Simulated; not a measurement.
## How settings change the result for 1T-MgBr2 antidot lattice, bare edges (29 atoms)

One fixed geometry of 1T-MgBr2 antidot lattice, bare edges (29 atoms) is solved on a ladder of settings. A setting counts as converged where the r.m.s. difference of forces stays under 1 % of the r.m.s. force.

Calculated with an electronic-structure code; Kohn-Sham DFT, PBE, PAW (set soft_2), plane waves.

### Step 1. The structure

The cell holds 29 atoms: 11 Mg and 18 Br. Its edges and angles: a = 11.460 Å, b = 13.233 Å, c = 15.000 Å, α = 90.0°, β = 90.0°, γ = 90.0°. It derives from MgBr2 (1T-MgBr2). 1T-MgBr2 (a = 3.82 Å), rectangular cell with x along the zigzag direction; 3 x 2 cells with a hole of radius 2.5 Å, 12 Å of vacuum; not relaxed, displaced by a Gaussian of 0.02 Å. Vacuum lies along c.

Before any run, some limits are plain. Beside vacuum, support functions can miss their usual error bounds without a warning. The main run has no spin polarisation, so any moments at edges, vacancies or dangling bonds can't form in it. Sampling is at Γ alone, for a cell whose shortest periodic width is 11 Å.

### Step 2. Plane-wave single point

The first run fixes the reference, at a cutoff of 420 eV.

input.yaml

```yaml
crystal:
  lattice:
    - [11.46, 0.0, 0.0]
    - [0.0, 13.23287, 0.0]
    - [0.0, 0.0, 15.0]
  atoms:
    - { symbol: Mg, position: [0.00099, 0.99934, 0.49995] }
    - { symbol: Br, position: [0.00094, 0.16786, 0.60024] }
    - { symbol: Br, position: [0.16448, 0.0838, 0.39967] }
    - { symbol: Mg, position: [0.16464, 0.25159, 0.5013] }
    - { symbol: Br, position: [0.00092, 0.33548, 0.39893] }
    - { symbol: Mg, position: [0.00256, 0.49949, 0.50012] }
    - { symbol: Br, position: [0.99962, 0.66631, 0.60082] }
    - { symbol: Mg, position: [0.16444, 0.74913, 0.49952] }
    - { symbol: Br, position: [0.1669, 0.91644, 0.60168] }
    - { symbol: Br, position: [0.00126, 0.83127, 0.40117] }
    - { symbol: Mg, position: [0.33321, 0.9963, 0.50123] }
    - { symbol: Br, position: [0.33166, 0.16834, 0.60006] }
    - { symbol: Br, position: [0.49829, 0.08167, 0.39925] }
    - { symbol: Mg, position: [0.50258, 0.25054, 0.49932] }
    - { symbol: Mg, position: [0.4988, 0.75238, 0.50058] }
    - { symbol: Br, position: [0.50042, 0.91729, 0.60003] }
    - { symbol: Br, position: [0.33505, 0.83403, 0.40078] }
    - { symbol: Mg, position: [0.66839, 0.99964, 0.50042] }
    - { symbol: Br, position: [0.66434, 0.16438, 0.60112] }
    - { symbol: Br, position: [0.83228, 0.08152, 0.39777] }
    - { symbol: Mg, position: [0.83307, 0.24844, 0.49994] }
    - { symbol: Br, position: [0.83187, 0.41541, 0.59927] }
    - { symbol: Br, position: [0.66763, 0.33233, 0.39999] }
    - { symbol: Mg, position: [0.66729, 0.49989, 0.50036] }
    - { symbol: Br, position: [0.66522, 0.66454, 0.60056] }
    - { symbol: Br, position: [0.83375, 0.58347, 0.40229] }
    - { symbol: Mg, position: [0.83251, 0.74827, 0.50076] }
    - { symbol: Br, position: [0.83309, 0.91723, 0.60049] }
    - { symbol: Br, position: [0.66481, 0.83273, 0.40166] }
kpoints:
  mp_grid: { grid: [1, 1, 1] }
hamiltonian:
  xc: pbe
scf:
  occupations: { method: gaussian, width: 0.05 }
output:
  forces: true
  populations: true
  dos:
    method: { smearing: { sigma: 0.15 } }
    de: 0.1
    projected: { site_lists: { Br: [Br], Mg: [Mg] } }
  eigenvalues: true
  write_density: true
  write_potential: true
  volumetric_format: npy
```

Started as:

```sh
> dft run input.yaml --threads 4 --pin off --max-ram 15872MiB --backend cpu --events-out ev --progress --plain --runs-dir out
```

Numbers of over 12 decimals in the logs are rounded to 6 here.

Output:

```text
Engine: dft, aarch64-unknown-linux-gnu
Pseudopotentials: kind: paw
Pseudopotential: Mg, paw, valence charge 10, recommended cutoff 420 eV (normal), Mg.paw
Pseudopotential: Br, paw, valence charge 7, recommended cutoff 420 eV (normal), Br.paw
[... 5 lines on functional and potentials left out ...]
Crystal: 29 atoms, lattice volume = 2274.730 Å³
Basis set: ecut = 420 eV, 44577 PW (Γ), exchange–correlation on 160×180×216 points (8 copies of the dense FFT grid, shifted against one another)
Bands: 147, of which v1, the nominal top of the filled ones, is band 118 counted from 1 (117 counted from 0)
Symmetry: 1 space group operations
Space group: P1 (ITA 1), of the structure as read, at distance tolerance 1.3e-4 Å
k-points: 1
[... 5 lines on functional and potentials left out ...]
Initial density: superposition of atomic densities (neutral atoms: chi_scale 0, normalization atom), corrected by the library's trained network
Initial wavefunctions: pseudopotential atomic-orbital guess
Functional: x = pbe(κ = 0.804, μ = 0.219515), c = pbe(β = 0.066725)
SCF iter   1: F=—  HF=-71293.541531 eV  |F-HF|=—  |Δ(HF+E_count)|=         —  Δρ=2.40e-3  dr2=8.42e-1  ethr=1.77e-3  ⟨swp⟩=10.0  Hψ=761  notcnv=0  defer=12
preconditioner: auto → Resta (q_TF=auto, 1.870 Å⁻¹)  ε∞=2.1  [insulator: Δε(μ)=0.203 eV  Ē_g=7.703 eV  σ=0.050 eV  W_gap=1.00  n_scr=248 (ndim 8)  ℏωp=8.2 eV  f_vac=0.603  D(μ)=0.74/eV (n_scr^D=0)  ε∞_Penn≈2.1  vacuum switching on, ρ_ref=4.3e-3 e/Å³]
SCF iter   2: F=—  HF=-71293.466575 eV  |F-HF|=—  |Δ(HF+E_count)|=   7.50e-2  Δρ=2.93e-3  dr2=1.36e0  ethr=3.57e-4  ⟨swp⟩=3.0  Hψ=204  notcnv=0  defer=23
preconditioner: auto → LDOS  [metal: Δε(μ)=0.039 eV  Ē_g=7.742 eV  σ=0.050 eV  W_gap=0.42  n_scr=248 (ndim 8)  ℏωp=8.2 eV  f_vac=0.603  D(μ)=38.70/eV (n_scr^D=212)  β→1.0]
SCF iter   3: F=—  HF=-71293.419079 eV  |F-HF|=—  |Δ(HF+E_count)|=   4.75e-2  Δρ=1.17e-3  dr2=1.98e-1  ethr=3.57e-4  ⟨swp⟩=2.0  Hψ=132  notcnv=0  defer=23
SCF iter   4: F=—  HF=-71293.395216 eV  |F-HF|=—  |Δ(HF+E_count)|=   2.39e-2  Δρ=5.43e-4  dr2=4.31e-2  ethr=8.39e-5  ⟨swp⟩=2.0  Hψ=152  notcnv=0  defer=23
SCF iter   5: F=—  HF=-71293.392699 eV  |F-HF|=—  |Δ(HF+E_count)|=   2.52e-3  Δρ=6.73e-4  dr2=6.43e-2  ethr=1.83e-5  ⟨swp⟩=2.0  Hψ=193  notcnv=0  defer=23
SCF iter   6: F=—  HF=-71293.388105 eV  |F-HF|=—  |Δ(HF+E_count)|=   4.59e-3  Δρ=2.81e-4  dr2=7.31e-3  ethr=1.83e-5  ⟨swp⟩=2.0  Hψ=126  notcnv=0  defer=23
SCF iter   7: F=—  HF=-71293.387226 eV  |F-HF|=—  |Δ(HF+E_count)|=   8.79e-4  Δρ=1.86e-4  dr2=2.62e-3  ethr=3.10e-6  ⟨swp⟩=2.0  Hψ=156  notcnv=0  defer=23
SCF iter   8: F=—  HF=-71293.386916 eV  |F-HF|=—  |Δ(HF+E_count)|=   3.11e-4  Δρ=1.11e-4  dr2=8.62e-4  ethr=1.11e-6  ⟨swp⟩=2.0  Hψ=184  notcnv=0  defer=23
SCF iter   9: F=—  HF=-71293.386868 eV  |F-HF|=—  |Δ(HF+E_count)|=   4.83e-5  Δρ=5.57e-5  dr2=2.21e-4  ethr=3.65e-7  ⟨swp⟩=2.0  Hψ=187  notcnv=0  defer=23
SCF iter  10: F=—  HF=-71293.386878 eV  |F-HF|=—  |Δ(HF+E_count)|=   1.06e-5  Δρ=3.42e-5  dr2=1.04e-4  ethr=9.35e-8  ⟨swp⟩=2.0  Hψ=181  notcnv=0  defer=23
SCF iter  11: F=—  HF=-71293.386898 eV  |F-HF|=—  |Δ(HF+E_count)|=   1.97e-5  Δρ=2.44e-5  dr2=5.52e-5  ethr=4.39e-8  ⟨swp⟩=2.0  Hψ=165  notcnv=0  defer=23
SCF iter  12: F=—  HF=-71293.387139 eV  |F-HF|=—  |Δ(HF+E_count)|=   2.41e-4  Δρ=1.62e-5  dr2=2.29e-5  ethr=2.34e-8  ⟨swp⟩=2.0  Hψ=184  notcnv=0  defer=23
SCF iter  13: F=—  HF=-71293.387137 eV  |F-HF|=—  |Δ(HF+E_count)|=   2.57e-6  Δρ=1.03e-5  dr2=9.13e-6  ethr=9.69e-9  ⟨swp⟩=2.0  Hψ=181  notcnv=0  defer=23
SCF iter  14: F=—  HF=-71293.387137 eV  |F-HF|=—  |Δ(HF+E_count)|=   7.95e-7  Δρ=6.27e-6  dr2=3.62e-6  ethr=3.87e-9  ⟨swp⟩=2.0  Hψ=178  notcnv=0  defer=23
SCF iter  15: F=—  HF=-71293.387137 eV  |F-HF|=—  |Δ(HF+E_count)|=   2.44e-8  Δρ=4.27e-6  dr2=1.74e-6  ethr=1.53e-9  ⟨swp⟩=2.0  Hψ=179  notcnv=0  defer=23
SCF iter  16: F=—  HF=-71293.387137 eV  |F-HF|=—  |Δ(HF+E_count)|=   6.50e-8  Δρ=2.76e-6  dr2=7.24e-7  ethr=7.36e-10  ⟨swp⟩=3.0  Hψ=185  notcnv=0  defer=23
SCF iter  17: F=—  HF=-71293.387137 eV  |F-HF|=—  |Δ(HF+E_count)|=   2.30e-9  Δρ=1.77e-6  dr2=3.26e-7  ethr=3.07e-10  ⟨swp⟩=2.0  Hψ=181  notcnv=0  defer=23
SCF iter  18: F=—  HF=-71293.387137 eV  |F-HF|=—  |Δ(HF+E_count)|=   1.68e-8  Δρ=1.18e-6  dr2=1.73e-7  ethr=1.38e-10  ⟨swp⟩=2.0  Hψ=187  notcnv=0  defer=23
SCF iter  19: F=—  HF=-71293.387137 eV  |F-HF|=—  |Δ(HF+E_count)|=   6.50e-9  Δρ=9.88e-7  dr2=1.10e-7  ethr=4.24e-11  ⟨swp⟩=29.0  Hψ=1351  notcnv=0
SCF iter  20: F=-71293.387137 eV  HF=-71293.387137 eV  |F-HF|=2.46e-8  |Δ(HF+E_count)|=   1.55e-8  Δρ=7.31e-7  dr2=5.60e-8  ethr=4.24e-11  ⟨swp⟩=10.0  Hψ=951  notcnv=0
SCF 1 converged in 20 iterations: F = -71293.387137 eV  dr2 = 5.60e-8
  greatest PAW one-centre occupation: 1.000 electrons in one spin orbital (limit 2), on the Mg atom at site 17 (counted from 0), in its partial waves of l = 0
WARN: The output density's exchange-correlation potential varies sharply where the density is thin. Do not read a vacuum level from v_tot or v_xc, or from such a field of the output density. On a cell that repeats whose density bears no net charge and no dipole along the vacuum's axis use v_es (v_loc + v_h of the components); [...]
SCF converged after 20 iterations
Free energy (F): -71293.387137 eV
Harris-Foulkes:  -71293.387137 eV  (|F-HF|=2.46e-8)
Internal energy: -71293.350516 eV  (E = F + TS)
E sigma→0 (E₀):  -71293.368827 eV
Entropy (-TS):   -0.036621 eV (-1.263 meV/atom)
Fermi energy:    -0.077814 eV
--- Per-component energies (eV) ---
  E_band       = -5880.366980
  E_kinetic    = 3241.343164
  E_local      = -70255.415534  (includes V_loc(G=0)·N_el)
  E_nonlocal   = 2319.843257
  E_hartree    = 30810.378944
  E_xc         = -5079.600820
  E_vxc        = -2274.936616  (∫ρ·V_xc dr)
  E_paw        = -43663.624549  (= ΣΔE_a)
  E_vpaw       = -531.956985  (= ΣTr[D̂ρ^β])
  E_aug_tail   = -0.000044  (compensation charges beyond the density's cutoff)
  E_ewald      = 11333.725067
  E_smearing   = -0.036621  (= −TS)
  E_closure    = 0.000000  (closes the sum)
  Σ components = -71293.387137   (vs F -71293.387137, Δ=0.00e0)
--- Forces (eV/Å), atoms counted from 1 ---
  atom   1  Mg    -0.02282793     0.04267960    -0.00298708
  atom   2  Br    -0.15430846     0.02047402     0.20205591
  atom   3  Br     0.08100801     0.01523237    -0.13236052
  atom   4  Mg     0.36926916     0.18262237    -0.06197191
  atom   5  Br    -0.10435232     0.00548130    -0.26531155
  atom   6  Mg     0.22879994     0.02304374     0.06651594
  atom   7  Br    -0.10570804    -0.12450424     0.34327497
  atom   8  Mg     0.44402613    -0.30545216     0.08648470
  atom   9  Br    -0.02927421    -0.05386943     0.17403310
  atom  10  Br    -0.14193316    -0.00887806    -0.29202969
  atom  11  Mg    -0.05302916     0.30056078    -0.03613970
  atom  12  Br     0.05527658    -0.14630545     0.28235553
  atom  13  Br     0.03668254     0.09269307    -0.11613212
  atom  14  Mg    -0.43058194     0.13326969     0.04245038
[...]
atom  28  Br     0.05237311    -0.06688618     0.13958510
  atom  29  Br     0.14249045    -0.11277573    -0.28854185
  max |Σ_I F_I| component: 2.06e-5 eV/Å
--- Band table (eV) ---
  k-point 0: bands = ["-78.3064", "-78.2737", "-78.2385", "-78.2098", [... 131 levels ...], "2.9586", "3.0275", "3.1680", "3.1802", "3.2928", "3.3274", "3.3729", "3.4553", "3.5528", "3.5934", "3.6003", "3.6256"]
--- Löwdin populations: 29 sites ---
  site symbol       q [e]
     0     Mg      8.5936
     1     Br      7.6287
     2     Br      7.6373
[...]
28     Br      7.6307
  spilling = 0.010063 (of n_electrons = 236.000000)
```

Wall time 17 s (4 threads of Arm Neoverse V1, shared host); peak memory 1.6 GiB; 65 s of CPU time.

The column dr2 measures how far the density is from self-consistency, as an energy; F and HF (Harris–Foulkes) agree once it is small.

The program notes that the exchange-correlation potential is rough where the density is thin.

Read from the output:

| Quantity | Value |
| --- | --- |
| free energy | -71293.3871 eV |
| free energy per atom | -2458.3927 eV/atom |
| SCF cycles | 20 |
| r.m.s. force component | 0.1815 eV/Å |
| longest force | 0.5458 eV/Å |
| Fermi energy | -0.07781 eV |
| levels partly filled by over 2 per cent | 2 |
| potential in mid-vacuum, over the Fermi level | 3.434 eV |
| potential 4.5 Å over the upper face | 3.436 eV |
| potential 4.5 Å under the lower face | 3.432 eV |
| spilling of the projection | 0.01006 |

The r.m.s. force component of 0.18 eV/Å sets the scale for the differences below.

### Step 3. Accuracy high

The program's preset is set to high. The cutoff stays at 420 eV, so this doesn't test the plane-wave basis.

input.yaml, the sections that differ from step 2:

```yaml
output:
  forces: true
  populations: true
  dos:
    method: { smearing: { sigma: 0.08 } }
    de: 0.1
    projected: { site_lists: { Br: [Br], Mg: [Mg] } }
  eigenvalues: true
accuracy: high
# crystal, kpoints, hamiltonian, scf: as in step 2
```

Output:

```text
[...]
Crystal: 29 atoms, lattice volume = 2274.730 Å³
Basis set: ecut = 420 eV, 44577 PW (Γ), exchange–correlation on 180×216×240 points (8 copies of the dense FFT grid, shifted against one another)
Bands: 147, of which v1, the nominal top of the filled ones, is band 118 counted from 1 (117 counted from 0)
Symmetry: 1 space group operations
[...]
k-points: 1
[...]
SCF iter   1: F=—  HF=-71293.541398 eV  |F-HF|=—  |Δ(HF+E_count)|=         —  Δρ=2.40e-3  dr2=8.42e-1  ethr=1.77e-3  ⟨swp⟩=10.0  Hψ=761  notcnv=0  defer=12
[...]
SCF iter  19: F=—  HF=-71293.387137 eV  |F-HF|=—  |Δ(HF+E_count)|=   8.93e-9  Δρ=1.02e-6  dr2=1.17e-7  ethr=7.95e-11  ⟨swp⟩=2.0  Hψ=186  notcnv=0  defer=23
SCF iter  20: F=-71293.387137 eV  HF=-71293.387137 eV  |F-HF|=2.28e-8  |Δ(HF+E_count)|=   1.84e-8  Δρ=7.56e-7  dr2=5.83e-8  ethr=4.24e-11  ⟨swp⟩=23.0  Hψ=865  notcnv=0
SCF 1 converged in 20 iterations: F = -71293.387137 eV  dr2 = 5.83e-8
[...]
SCF converged after 20 iterations
Free energy (F): -71293.387137 eV
[...]
Internal energy: -71293.350517 eV  (E = F + TS)
E sigma→0 (E₀):  -71293.368827 eV
Entropy (-TS):   -0.036621 eV (-1.263 meV/atom)
Fermi energy:    -0.077814 eV
[...]
Σ components = -71293.387137   (vs F -71293.387137, Δ=0.00e0)
--- Forces (eV/Å), atoms counted from 1 ---
  atom   1  Mg    -0.02282719     0.04268004    -0.00298769
  atom   2  Br    -0.15430718     0.02047599     0.20205772
  atom   3  Br     0.08100812     0.01523476    -0.13236143
  atom   4  Mg     0.36927184     0.18261867    -0.06197402
[...]
atom  29  Br     0.14248921    -0.11277802    -0.28854231
  max |Σ_I F_I| component: 2.12e-5 eV/Å
--- Band table (eV) ---
[...]
--- Löwdin populations: 29 sites ---
  site symbol       q [e]
     0     Mg      8.5936
     1     Br      7.6287
     2     Br      7.6373
[...]
28     Br      7.6307
  spilling = 0.010063 (of n_electrons = 236.000000)
```

Elapsed: 16 s, on 4 threads; peak memory 1.8 GiB.

Forces differ from the reference by 0.002 meV/Å r.m.s., 0.001 % of their size.

### Step 4. Support functions high

With localised support functions most steps grow linearly with size, though the diagonalisation grows faster unless the density matrix is cut; this run measures error and cost at this size.

This step: Kohn-Sham DFT, PBE, PAW (set soft_2), localised support functions (high).

input.yaml, the sections that differ from step 3:

```yaml
scf:
  occupations: { method: gaussian, width: 0.05 }
  eigensolver: { kind: { support_functions: { accuracy: high } } }
  mixing: { beta: 0.4 }
  max_iter: 150
output:
  forces: true
  populations: true
  dos:
    method: { smearing: { sigma: 0.15 } }
    de: 0.1
    projected: { site_lists: { Br: [Br], Mg: [Mg] } }
# crystal, kpoints, hamiltonian: as in step 3
# accuracy: removed
```

Output:

```text
Warning: scf.eigensolver.kind.support_functions: disabling space-group detection — the functions' gradient is summed over unrotated k-points, so no spatial operation reduces the k-mesh or symmetrises the density; time reversal is kept, so that k and −k are solved as one point where they differ and the mesh holds both, and exact exchange and, on two spinor components, a DFT+U term hold to it where the run has them: [...]
settings of this run that can trade accuracy for cost: scf.eigensolver.kind.support_functions [...]
[...]
Crystal: 29 atoms, lattice volume = 2274.730 Å³
Basis set: ecut = 420 eV, 44577 PW (Γ), exchange–correlation on 180×192×240 points (8 copies of the dense FFT grid, shifted against one another)
Bands: 142, of which v1, the nominal top of the filled ones, is band 118 counted from 1 (117 counted from 0)
Symmetry: 1 space group operations
k-points: 1
[...]
SCF iter   1: F=—  HF=-71285.979206 eV  |F-HF|=—  |Δ(HF+E_count)|=         —  Δρ=1.54e-2  dr2=1.37e1  ethr=1.00e-1
[...]
SCF iter  30: F=-71293.405298 eV  HF=-71293.405298 eV  |F-HF|=4.37e-11  |Δ(HF+E_count)|=   1.14e-5  Δρ=6.91e-8  dr2=1.59e-10  ethr=1.00e-12
SCF 1 converged in 30 iterations: F = -71293.405419 eV  dr2 = 1.59e-10
[...]
output.dos: on the support functions the solved levels are converged up to 2.696 eV from the Fermi level, so that the curves end at 1.821 eV, below the run's highest bands: a larger scf.n_extra_bands or scf.max_iter (beside forces or a stress its default or more) can extend them
SCF converged after 30 iterations
Stability not checked: this state was not tested for a lower state beside it, because the mixer in use, unlike msr1, does not test its closes by its own steps (another_mixer; see scf.mixing.algorithm and scf.lower_state_search)
Free energy (F): -71293.405419 eV
[...]
Internal energy: -71293.368796 eV  (E = F + TS)
E sigma→0 (E₀):  -71293.387107 eV
Entropy (-TS):   -0.036623 eV (-1.263 meV/atom)
Fermi energy:    -0.077940 eV
[...]
Σ components = -71293.405419   (vs F -71293.405419, Δ=0.00e0)
--- Forces (eV/Å), atoms counted from 1 ---
  atom   1  Mg    -0.02284947     0.04270025    -0.00298801
  atom   2  Br    -0.15426010     0.02049255     0.20160414
  atom   3  Br     0.08100233     0.01526547    -0.13190004
  atom   4  Mg     0.36903676     0.18224415    -0.06196338
[...]
atom  29  Br     0.14244399    -0.11278673    -0.28805559
  max |Σ_I F_I| component: 4.67e-5 eV/Å
--- Band table (eV) ---
[...]
guard bands above this table: 16 of the run's 142 bands (output.publish_guard_bands: true publishes all)
--- Löwdin populations: 29 sites ---
  site symbol       q [e]
     0     Mg      8.5936
     1     Br      7.6287
     2     Br      7.6373
[...]
28     Br      7.6307
  spilling = 0.010064 (of n_electrons = 236.000000)
[...]
```

Elapsed: 6.4 min, on 4 threads; peak memory 5.9 GiB.

The program notes that the band table was not solved further than the SCF left it and it switched symmetry off. Further notices: vacuum switching off with vacuum.

Keys that differ from the reference: support_functions.accuracy = "high", scf.max_iter = 150 and scf.mixing.beta = 0.4.

Forces differ from the reference by 0.25 meV/Å r.m.s., 0.14 % of their size, well within a tolerance of 1 %; the energy by -0.63 meV/atom. It took 6.4 min and 30 cycles; the reference's time can't be set against it, since the two runs asked for unlike analyses.

(Part 1 of 3 ends here.)

[Logs are printed without paths, hosts, clocks, repeated set-up lines and the standing remarks that a program may print on its own settings, such as how far it seeks lower states.]

[Hosts, paths, dates, database ids (printed as entryN), source tags and the programs' standing remarks are cut or masked in the printed files.]
